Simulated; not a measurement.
## Dielectric response of RbMgF3 (001), MgF2 faces films

Aim: the electronic and static ε of perovskite RbMgF3 (001), MgF2 faces from films of several thicknesses in a field.

Program: an electronic-structure code. Level of theory: plane-wave DFT, PBEsol, built-in PAW. Results are calculated unless marked as measured.

## Step 1: The structure

The cell holds 13 atoms: 3 Mg, 8 F and 2 Rb. Cell: a = 4.060 Å, b = 4.060 Å, c = 26.120 Å, α = 90.0°, β = 90.0°, γ = 90.0°. It derives from RbMgF3 (perovskite RbMgF3). Vacuum lies along c.

## Step 2: Relaxation, 13 atoms, units 2

The structure is relaxed first, because levels and dipoles at a surface follow the positions of the outer atoms.

input.yaml reads:

```yaml
crystal:
  lattice:
    - [4.06, 0.0, 0.0]
    - [0.0, 4.06, 0.0]
    - [0.0, 0.0, 26.12]
  atoms:
    - { symbol: Mg, position: [0.5, 0.5, 0.3445635528] }
    - { symbol: F, position: [0.0, 0.5, 0.3445635528] }
    - { symbol: F, position: [0.5, 0.0, 0.3445635528] }
    - { symbol: Rb, position: [0.0, 0.0, 0.4222817764] }
    - { symbol: F, position: [0.5, 0.5, 0.4222817764] }
    - { symbol: Mg, position: [0.5, 0.5, 0.5] }
    - { symbol: F, position: [0.0, 0.5, 0.5] }
    - { symbol: F, position: [0.5, 0.0, 0.5] }
    - { symbol: Rb, position: [0.0, 0.0, 0.5777182236] }
    - { symbol: F, position: [0.5, 0.5, 0.5777182236] }
    - { symbol: Mg, position: [0.5, 0.5, 0.6554364472] }
    - { symbol: F, position: [0.0, 0.5, 0.6554364472] }
    - { symbol: F, position: [0.5, 0.0, 0.6554364472] }
kpoints:
  mp_grid: { grid: [6, 6, 1] }
hamiltonian:
  xc: pbesol
scf:
  occupations: { method: fixed }
  convergence: { dr2_threshold: 1.0e-09 }
efield:
  axis: 3
  dipole_correction: true
  ramp_position: 0.97
  ramp_width: 0.06
relax:
  f_tol: 0.003
  max_steps: 100
output:
  eigenvalues: true
  write_potential: true
  write_density: true
  volumetric_format: npy
```

Run with:

```console
dft run input.yaml --threads 4 --pin off --max-ram 12288MiB --backend cpu --events-out ev --progress --plain --runs-dir out
```

Numbers of over 12 decimals in the logs are rounded to 6 here.

The program printed:

```text
Engine: dft, aarch64-unknown-linux-gnu
Pseudopotentials: kind: paw
Pseudopotential: Mg, paw, valence charge 10, recommended cutoff 420 eV (normal), Mg.paw
Pseudopotential: F, paw, valence charge 7, recommended cutoff 420 eV (normal), F.paw
Pseudopotential: Rb, paw, valence charge 9, recommended cutoff 420 eV (normal), Rb.paw
Functional definition: PBEsol
  exchange = pbesol_x
  correlation = pbesol_c
Crystal: 13 atoms, lattice volume = 430.552 Å³
Basis set: ecut = 420 eV, 8439 PW (Γ), exchange–correlation on 60×60×360 points (8 copies of the dense FFT grid, shifted against one another)
Bands: 65, of which v1, the nominal top of the filled ones, is band 52 counted from 1 (51 counted from 0)
Symmetry: 8 space group operations
k-points: 10 of 36
Non-local potential: Mg, projectors of the file, l = 0: 3, l = 1: 2, l = 2: 1
Non-local potential: F, projectors of the file, l = 0: 2, l = 1: 2, l = 2: 1
Non-local potential: Rb, projectors of the file, l = 0: 3, l = 1: 2, l = 2: 2
PAW form: soft (Blöchl's): semilocal exchange-correlation on the pseudo side does not see the compensation charge
PAW frozen core: Mg, regenerated for the run's functional, and the local potential with it (the file was generated under x = pbe(κ = 0.804, μ = 0.219515), c = pbe(β = 0.066725))
PAW frozen core: F, regenerated for the run's functional, and the local potential with it (the file was generated under x = pbe(κ = 0.804, μ = 0.219515), c = pbe(β = 0.066725))
PAW frozen core: Rb, regenerated for the run's functional, and the local potential with it (the file was generated under x = pbe(κ = 0.804, μ = 0.219515), c = pbe(β = 0.066725))
PAW one-centre angular grid: Mg, 110 points (default); XC on 64 Gauss nodes
PAW one-centre angular grid: F, 110 points (default); XC on 64 Gauss nodes
PAW one-centre angular grid: Rb, 110 points (default); XC on 64 Gauss nodes
Initial density: superposition of atomic densities (neutral atoms: chi_scale 0, normalization atom), corrected by the library's trained network
Initial wavefunctions: pseudopotential atomic-orbital guess
Functional: x = pbesol(κ = 0.804, μ = 0.123457), c = pbesol(β = 0.046)
SCF iter   1: F=—  HF=-18593.122933 eV  |F-HF|=—  |Δ(HF+E_count)|=         —  Δρ=8.15e-3  dr2=1.82e-1  ethr=1.77e-3  p=-0.000 e·Å  D=-9.28e-14 V/Å  ΔV_dip=0.00 eV  dr2_dipole=8.71e-10  V_vac-E_F(+/−)=6.64/6.64 eV  ⟨swp⟩=5.5  Hψ=2215  notcnv=0  defer=103
efield: sawtooth ramp at fractional position 0.9700 (set: `efield.ramp_position`, or a place that a band, a saddle search or an elastic batch's reference lends), width 0.0600; the density the first Hamiltonian is built on has a dipole p = -0.000 e·Å; the dipole correction subtracts the counter field D = -9.28e-14 V/Å, which shifts the + side's vacuum level by +0.00 eV against the − side's; the planar-averaged density in the ramp window peaks in size at 1.5e-6 e/Å³
preconditioner: auto → Resta (q_TF=auto, 2.153 Å⁻¹)  ε∞=2.0  [insulator: Δε(μ)=5.389 eV  Ē_g=16.130 eV  n_scr=68 (ndim 8)  ℏωp=16.0 eV  f_vac=0.589  ε∞_Penn≈2.0  vacuum switching on, ρ_ref=1.9e-2 e/Å³]
SCF iter   2: F=—  HF=-18593.073786 eV  |F-HF|=—  |Δ(HF+E_count)|=   4.91e-2  Δρ=2.16e-3  dr2=1.02e-2  ethr=1.75e-4  p=-0.000 e·Å  D=-7.20e-6 V/Å  ΔV_dip=0.00 eV  dr2_dipole=3.37e-10  V_vac-E_F(+/−)=6.92/6.92 eV  ⟨swp⟩=2.3  Hψ=1154  notcnv=0  defer=110
density mixer auto → msr1: gapped (density of states about μ 0.00 of a free-electron gas's, 68 screened modes)
SCF iter   3: F=—  HF=-18593.071181 eV  |F-HF|=—  |Δ(HF+E_count)|=   2.61e-3  Δρ=4.98e-4  dr2=1.19e-3  ethr=9.81e-6  p=-0.000 e·Å  D=-3.69e-6 V/Å  ΔV_dip=0.00 eV  dr2_dipole=8.63e-11  V_vac-E_F(+/−)=6.85/6.85 eV  ⟨swp⟩=3.1  Hψ=1023  notcnv=0  defer=110
SCF iter   4: F=—  HF=-18593.071206 eV  |F-HF|=—  |Δ(HF+E_count)|=   2.48e-5  Δρ=1.68e-4  dr2=7.62e-5  ethr=1.15e-6  p=0.000 e·Å  D=9.20e-7 V/Å  ΔV_dip=-0.00 eV  dr2_dipole=5.80e-12  V_vac-E_F(+/−)=6.81/6.81 eV  ⟨swp⟩=3.0  Hψ=922  notcnv=0  defer=110
SCF iter   5: F=—  HF=-18593.071201 eV  |F-HF|=—  |Δ(HF+E_count)|=   4.05e-6  Δρ=6.19e-5  dr2=9.72e-6  ethr=7.33e-8  p=0.000 e·Å  D=1.36e-7 V/Å  ΔV_dip=-0.00 eV  dr2_dipole=5.59e-14  V_vac-E_F(+/−)=6.80/6.80 eV  ⟨swp⟩=2.0  Hψ=978  notcnv=0  defer=110
SCF iter   6: F=—  HF=-18593.071213 eV  |F-HF|=—  |Δ(HF+E_count)|=   1.13e-5  Δρ=1.59e-5  dr2=5.51e-7  ethr=9.35e-9  p=0.000 e·Å  D=1.53e-7 V/Å  ΔV_dip=-0.00 eV  dr2_dipole=7.17e-14  V_vac-E_F(+/−)=6.80/6.80 eV  ⟨swp⟩=2.0  Hψ=959  notcnv=0  defer=102
SCF iter   7: F=—  HF=-18593.071444 eV  |F-HF|=—  |Δ(HF+E_count)|=   2.31e-4  Δρ=3.06e-6  dr2=2.13e-8  ethr=5.30e-10  p=0.000 e·Å  D=6.23e-8 V/Å  ΔV_dip=-0.00 eV  dr2_dipole=4.43e-14  V_vac-E_F(+/−)=6.80/6.80 eV  ⟨swp⟩=2.0  Hψ=1041  notcnv=0  defer=87
SCF iter   8: F=—  HF=-18593.071444 eV  |F-HF|=—  |Δ(HF+E_count)|=   5.02e-8  Δρ=1.33e-6  dr2=5.05e-9  ethr=2.05e-11  p=-0.000 e·Å  D=-1.93e-8 V/Å  ΔV_dip=0.00 eV  dr2_dipole=3.36e-15  V_vac-E_F(+/−)=6.80/6.80 eV  ⟨swp⟩=2.0  Hψ=966  notcnv=0  defer=90
SCF iter   9: F=-18593.071444 eV  HF=-18593.071444 eV  |F-HF|=2.62e-10  |Δ(HF+E_count)|=  9.50e-10  Δρ=4.30e-7  dr2=4.72e-10  ethr=1.00e-12  p=-0.000 e·Å  D=-9.42e-9 V/Å  ΔV_dip=0.00 eV  dr2_dipole=6.12e-16  V_vac-E_F(+/−)=6.80/6.80 eV  ⟨swp⟩=18.7  Hψ=5724  notcnv=0
SCF 1 converged in 9 iterations: F = -18593.071444 eV  dr2 = 4.72e-10
  greatest PAW one-centre occupation: 1.000 electrons in one spin orbital (limit 2), on the Mg atom at site 5 (counted from 0), in its partial waves of l = 0
relax step   1: F+E_penalty+E_count = -18593.07144371 eV  Δ(F+E_penalty+E_count) = +0.000e0 eV  max|allowed force component| = 1.097e0 eV/Å  Δτ_max = 0.0000 Å  (9 SCF iters, accepted)
Initial density: handed on by an earlier stage of this run
Initial wavefunctions: those handed on with the density
iter 1 solved again at ethr=1.55e-4 eV; its pass at ethr=3.10e-3 eV (dr2=1.61e-1 eV) is discarded
SCF iter   1: F=—  HF=-18593.254823 eV  |F-HF|=—  |Δ(HF+E_count)|=         —  Δρ=4.25e-3  dr2=1.65e-1  ethr=1.55e-4  p=-0.000 e·Å  D=-9.42e-9 V/Å  ΔV_dip=0.00 eV  dr2_dipole=6.84e-14  V_vac-E_F(+/−)=6.70/6.70 eV  ⟨swp⟩=1.2  Hψ=2070  notcnv=0  defer=101
[...]
SCF iter   1: F=—  HF=-18593.212910 eV  |F-HF|=—  |Δ(HF+E_count)|=         —  Δρ=1.56e-4  dr2=1.66e-4  ethr=6.92e-7  p=0.000 e·Å  D=1.72e-9 V/Å  ΔV_dip=-0.00 eV  dr2_dipole=8.47e-15  V_vac-E_F(+/−)=7.44/7.44 eV  ⟨swp⟩=2.7  Hψ=1244  notcnv=0  defer=110
efield: sawtooth ramp at fractional position 0.9700 (set: `efield.ramp_position`, or a place that a band, a saddle search or an elastic batch's reference lends), width 0.0600; the density the first Hamiltonian is built on has a dipole p = 0.000 e·Å; the dipole correction subtracts the counter field D = 1.72e-9 V/Å, which shifts the + side's vacuum level by -0.00 eV against the − side's; the planar-averaged density in the ramp window peaks in size at 4.1e-7 e/Å³
preconditioner: auto → Resta (q_TF=auto, 2.153 Å⁻¹)  ε∞=1.9  [insulator: Δε(μ)=6.020 eV  Ē_g=16.700 eV  n_scr=68 (ndim 8)  ℏωp=16.0 eV  f_vac=0.588  ε∞_Penn≈1.9  vacuum switching on, ρ_ref=2.0e-2 e/Å³]
SCF iter   2: F=—  HF=-18593.212850 eV  |F-HF|=—  |Δ(HF+E_count)|=   6.01e-5  Δρ=6.82e-5  dr2=2.56e-5  ethr=1.59e-7  p=0.000 e·Å  D=2.42e-8 V/Å  ΔV_dip=-0.00 eV  dr2_dipole=9.71e-15  V_vac-E_F(+/−)=7.43/7.43 eV  ⟨swp⟩=2.0  Hψ=954  notcnv=0  defer=98  κ⁻¹=1.0e0(r=1)
density mixer auto → broyden: gapped, where msr1 would fit the directions that read negative (density of states about μ 0.00 of a free-electron gas's, 68 screened modes)
SCF iter   3: F=—  HF=-18593.212850 eV  |F-HF|=—  |Δ(HF+E_count)|=   1.65e-7  Δρ=1.64e-5  dr2=6.22e-7  ethr=2.47e-8  p=-0.000 e·Å  D=-1.40e-8 V/Å  ΔV_dip=0.00 eV  dr2_dipole=7.83e-15  V_vac-E_F(+/−)=7.43/7.43 eV  ⟨swp⟩=2.0  Hψ=818  notcnv=0  defer=74  κ⁻¹=2.0e-2(r=2)
SCF iter   4: F=—  HF=-18593.213090 eV  |F-HF|=—  |Δ(HF+E_count)|=   2.40e-4  Δρ=6.47e-6  dr2=8.71e-8  ethr=5.98e-10  p=0.000 e·Å  D=1.12e-8 V/Å  ΔV_dip=-0.00 eV  dr2_dipole=4.23e-17  V_vac-E_F(+/−)=7.43/7.43 eV  ⟨swp⟩=2.0  Hψ=936  notcnv=0  defer=72  κ⁻¹=3.8e-3(r=3)
SCF iter   5: F=—  HF=-18593.213090 eV  |F-HF|=—  |Δ(HF+E_count)|=   3.24e-8  Δρ=1.89e-6  dr2=8.16e-9  ethr=8.38e-11  p=0.000 e·Å  D=1.62e-8 V/Å  ΔV_dip=-0.00 eV  dr2_dipole=1.45e-15  V_vac-E_F(+/−)=7.43/7.43 eV  ⟨swp⟩=2.4  Hψ=909  notcnv=0  defer=72  κ⁻¹=1.8e-4(r=4)
iter 6 did not close the SCF: its close was put off until two iterations running show no level that it waits for move by more than its bar (scf_convergence_deferred on its scf_iter line)
SCF iter   6: F=-18593.213090 eV  HF=-18593.213090 eV  |F-HF|=4.73e-10  |Δ(HF+E_count)|=   4.83e-9  Δρ=3.61e-7  dr2=2.33e-10  ethr=1.00e-12  p=0.000 e·Å  D=1.21e-9 V/Å  ΔV_dip=-0.00 eV  dr2_dipole=8.52e-22  V_vac-E_F(+/−)=7.43/7.43 eV  ⟨swp⟩=14.5  Hψ=4673  notcnv=0  κ⁻¹=3.5e-6(r=5)
iter 7 did not close the SCF: its close was put off until two iterations running show no level that it waits for move by more than its bar (scf_convergence_deferred on its scf_iter line)
SCF iter   7: F=-18593.213090 eV  HF=-18593.213090 eV  |F-HF|=1.09e-11  |Δ(HF+E_count)|=  6.04e-10  Δρ=1.18e-7  dr2=2.71e-11  ethr=1.00e-12  p=0.000 e·Å  D=1.53e-9 V/Å  ΔV_dip=-0.00 eV  dr2_dipole=1.16e-17  V_vac-E_F(+/−)=7.43/7.43 eV  ⟨swp⟩=6.6  Hψ=3605  notcnv=0  κ⁻¹=5.7e-7(r=6)
SCF iter   8: F=-18593.213090 eV  HF=-18593.213090 eV  |F-HF|=1.46e-11  |Δ(HF+E_count)|=  7.28e-12  Δρ=3.24e-8  dr2=1.98e-12  ethr=1.00e-12  p=0.000 e·Å  D=5.22e-10 V/Å  ΔV_dip=-0.00 eV  dr2_dipole=2.38e-18  V_vac-E_F(+/−)=7.43/7.43 eV  ⟨swp⟩=6.0  Hψ=3245  notcnv=0
SCF 6 converged in 8 iterations: F = -18593.213090 eV  dr2 = 1.98e-12
relax step   6: F+E_penalty+E_count = -18593.21308971 eV  Δ(F+E_penalty+E_count) = -7.962e-5 eV  max|allowed force component| = 8.383e-4 eV/Å  Δτ_max = 0.0029 Å  (8 SCF iters, accepted)
WARN: The output density's exchange-correlation potential varies sharply where the density is thin. Do not read a vacuum level from v_tot or v_xc, or from such a field of the output density. On a cell that repeats whose density bears no net charge and no dipole along the vacuum's axis use v_es (v_loc + v_h of the components); under efield.dipole_correction with no amplitude use v_es + v_field, which holds any externa [...]
SCF converged after 8 iterations
Stability not checked: this state was not tested for a lower state beside it, because the mixer in use, unlike msr1, does not test its closes by its own steps (another_mixer; see scf.mixing.algorithm and scf.lower_state_search)
Free energy (F): -18593.213090 eV
Harris-Foulkes:  -18593.213090 eV  (|F-HF|=1.46e-11)
Internal energy: -18593.213090 eV  (E = F + TS)
E sigma→0 (E₀):  -18593.213090 eV
Fermi energy:    -3.230824 eV
Dipole field:    D = -0.000000 V/Å  (p = -0.000000 e·Å, saw-weighted, corrected)
Work function:   Φ+ = 7.4324 eV   Φ− = 7.4325 eV
Levels:          The Fermi level and band energies are counted from a zero that moves with the ramp; work functions are not
--- Per-component energies (eV) ---
  E_band       = -2016.314261
  E_kinetic    = 2272.187016
  E_local      = -103880.468558  (includes V_loc(G=0)·N_el)
  E_nonlocal   = 1226.716371
  E_hartree    = 50126.214885
  E_xc         = -979.305983
  E_vxc        = -1202.920733  (∫ρ·V_xc dr)
  E_paw        = -7532.302008  (= ΣΔE_a)
  E_vpaw       = -684.274664  (= ΣTr[D̂ρ^β])
  E_aug_tail   = 0.016548  (compensation charges beyond the density's cutoff)
  E_efield     = 0.000000  (sawtooth field / dipole correction)
  E_vefield    = 0.000000  (∫n·V_field dr)
  E_ewald      = 40172.965169
  E_core_change = 0.763469  (= ΣΔE_core)
  E_smearing   = -0.000000  (= −TS)
  E_closure    = 0.000000  (closes the sum)
  Σ components = -18593.213090   (vs F -18593.213090, Δ=0.00e0)
--- Forces (eV/Å), atoms counted from 1 ---
  atom   1  Mg     0.00000000    -0.00000000     0.00033108
  atom   2  F      0.00000000     0.00000000    -0.00007456
  atom   3  F     -0.00000000    -0.00000000    -0.00007456
  atom   4  Rb    -0.00000000     0.00000000    -0.00024322
  atom   5  F      0.00000000    -0.00000000     0.00083832
  atom   6  Mg    -0.00000000    -0.00000000    -0.00000001
  atom   7  F     -0.00000000     0.00000000    -0.00000001
  atom   8  F     -0.00000000    -0.00000000    -0.00000001
  atom   9  Rb     0.00000000     0.00000000     0.00024322
  atom  10  F     -0.00000000    -0.00000000    -0.00083828
  atom  11  Mg    -0.00000000    -0.00000000    -0.00033109
  atom  12  F     -0.00000000     0.00000000     0.00007455
  atom  13  F      0.00000000    -0.00000000     0.00007455
  max |Σ_I F_I| component: 1.03e-8 eV/Å
--- Band table (eV; the first three rows and the last of 10) ---
  k-point 0: bands = [... 48 lower, -3.6891, -3.6891, -3.6753, -3.6753, 2.7859, 2.9442, 4.0939, 4.4915, ... 9 higher]
  k-point 1: bands = [... 48 lower, -3.8083, -3.7693, -3.7553, -3.7524, 3.1480, 3.2457, 4.4160, 4.7780, ... 9 higher]
  k-point 2: bands = [... 48 lower, -3.9377, -3.9279, -3.8959, -3.8955, 4.0047, 4.0321, 5.2770, 5.6171, ... 9 higher]
  k-point 9: bands = [... 48 lower, -3.8478, -3.6540, -3.2309, -3.2308, 6.0462, 6.0820, 6.3178, 6.4891, ... 9 higher]
--- Relaxed structure (6 steps of the walk, 6 accepted, 0 SCFs on fresh bases) ---
  F+E_penalty+E_count = -18593.21308971 eV   max|allowed force component| = 8.383e-4 eV/Å
  atoms:
    - { symbol: Mg, position: [0.500000, 0.500000, 0.347362] }
    - { symbol: F, position: [-2.8452476442416284e-18, 0.500000, 0.342287] }
    - { symbol: F, position: [0.500000, 0, 0.342287] }
    - { symbol: Rb, position: [-2.6684265036152565e-18, 0, 0.420147] }
    - { symbol: F, position: [0.500000, 0.500000, 0.422716] }
    - { symbol: Mg, position: [0.500000, 0.500000, 0.500000] }
    - { symbol: F, position: [0, 0.500000, 0.500000] }
    - { symbol: F, position: [0.500000, 0, 0.500000] }
    - { symbol: Rb, position: [2.668426489095619e-18, 0, 0.579853] }
    - { symbol: F, position: [0.500000, 0.500000, 0.577284] }
    - { symbol: Mg, position: [0.500000, 0.500000, 0.652638] }
    - { symbol: F, position: [2.8452476513261825e-18, 0.500000, 0.657713] }
    - { symbol: F, position: [0.500000, 0, 0.657713] }
```

The job ended after 51 s (4 threads of Arm Neoverse V1, shared host; peak memory 0.99 GiB).

The steps of the relaxation:

```csv
step,energy less that of the first step (eV),largest force component (eV/Å)
1,0.0000,1.0972
2,-0.1162,0.3621
3,-0.1330,0.1260
4,-0.1405,0.0618
5,-0.1416,0.0273
6,-0.1416,0.0008
```

Forces are held to the 8 operations that the run works with; a distortion that breaks them can't arise in this run.

The atoms that moved most (Å):

| atom | dx | dy | dz | length |
| --- | --- | --- | --- | --- |
| Mg1 | 0.000 | 0.000 | 0.073 | 0.073 |
| Mg11 | 0.000 | 0.000 | -0.073 | 0.073 |
| F12 | 0.000 | 0.000 | 0.059 | 0.059 |
| F13 | 0.000 | 0.000 | 0.059 | 0.059 |
| F2 | 0.000 | 0.000 | -0.059 | 0.059 |
| F3 | 0.000 | 0.000 | -0.059 | 0.059 |
| Rb4 | 0.000 | 0.000 | -0.056 | 0.056 |
| Rb9 | 0.000 | 0.000 | 0.056 | 0.056 |

Numbers from this step:

```
gap on the k-mesh             : 6.017 eV
dipole along the normal       : -2.13e-9 e·Å
ionisation energy, upper face : 7.432 eV
electron affinity, upper face : 1.416 eV
```

Running mean over 4.06 Å of the planar mean; the ramp of the sawtooth is left out. Table of electron's electrostatic potential energy less the highest filled level by z:

z (Å), electron's electrostatic potential energy less the highest filled level (eV) and a bar from the least value:
```
      3.5       7.43 ##############################
      4.0       7.43 ##############################
      4.5       7.43 ##############################
      5.0       7.43 ##############################
      5.5       7.42 ##############################
      6.0       7.36 ##############################
      6.5       6.96 ############################
      7.0       5.50 ########################
      7.5       4.11 ###################
      8.0       3.57 #################
      8.5       2.83 ###############
      9.0       0.98 ########
      9.5      -0.69 ###
     10.0      -1.21 #
     10.5      -1.37 
     11.0      -1.45 
     11.5      -1.48 
     12.0      -1.43 
     12.5      -1.27 #
     13.0      -1.08 #
     13.5      -1.21 #
     14.0      -1.40 
     14.5      -1.48 
     15.0      -1.46 
     15.5      -1.39 
     16.0      -1.27 #
     16.5      -0.90 ##
     17.0       0.48 #######
     17.5       2.49 #############
     18.0       3.46 #################
     18.5       3.94 ##################
     19.0       5.08 ######################
     19.5       6.70 ############################
     20.0       7.33 ##############################
     20.5       7.41 ##############################
     21.0       7.43 ##############################
     21.5       7.43 ##############################
     22.0       7.43 ##############################
     22.5       7.43 ##############################
     23.0       7.43 ##############################
```

The relaxation took 6 steps and lowered the energy by 0.14 eV; the largest force on the free atoms ends at 8.4e-4 eV/Å.

The gap is 6.02 eV, with the valence edge 7.43 eV and the conduction edge 1.42 eV under the upper vacuum level.

(Part 1 of 4 ends here.)

[Logs are printed without paths, hosts, clocks, repeated set-up lines and the standing remarks that a program may print on its own settings, such as how far it seeks lower states.]

[Hosts, paths, dates, database ids (printed as entryN), source tags and the programs' standing remarks are cut or masked in the printed files.]

[Maps of the electrostatic potential energy from the program leave out the sawtooth potential of an applied field or a dipole correction, so their vacuum need not be flat; planar profiles and work functions include it.]
